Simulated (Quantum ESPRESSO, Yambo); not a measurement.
Planning a run of Yambo 5.3.0 on P (buckled honeycomb monolayer). The input:

```
HF_and_locXC
gw0
dyson
ppa
em1d
rim_cut
rim_w
RandQpts= 3000000
RandGvec= 100 RL
CUTGeo= "slab z"
RandGvecW= 9 RL
EXXRLvcs= 36 Ry
VXCRLvcs= 144 Ry
Chimod= "HARTREE"
% BndsRnXp
 1 | 66 |
%
NGsBlkXp= 9.5 Ry
% LongDrXp
 1 | 1 | 0 |
%
% GbndRnge
 1 | 66 |
%
DysSolver= "n"
ExtendOut
PPAPntXp= 27.21138 eV
% QPkrange
 1 | 7 | 1 | 9 |
%
GfnQPdb= "E < ./gw5_fix/ndb.QP"
XfnQPdb= "E < ./gw5_fix/ndb.QP"
```

```sh
OMP_NUM_THREADS=1 mpirun -n 4 yambo -F gw6.in -J gw6 -C gw6 > gw6.log
```

The stored states that it reads are on a 6×6×1 mesh. The cell holds 2 atoms: 2 P. Cell: a = 3.283 Å, b = 3.283 Å, c = 14.000 Å, α = 90.0°, β = 90.0°, γ = 120.0°. Vacuum lies along c.

Question: How long will it take on 4 MPI ranks of Arm Neoverse V1, shared host, and how much memory?

It took 5.7 min; on shared hardware allow 2.9 min to 11 min. Peak host memory was 2.0 GiB.

The screening grows as filled bands × empty bands × pairs of k points, times the square of the screening basis for the matrix.

[Paths, hosts, dates, memory and timing lines, banners, echoed tables and standing remarks are left out of the program output.]

[Logs are printed without paths, hosts, clocks, repeated set-up lines and the standing remarks that a program may print on its own settings, such as how far it seeks lower states.]

[Runs of the session that timed out or met a known fault of the program may be left out.]

[Hosts, paths, dates, database ids (printed as entryN), source tags and the programs' standing remarks are cut or masked in the printed files.]

[This study's Quantum ESPRESSO runs used version 7.5.]
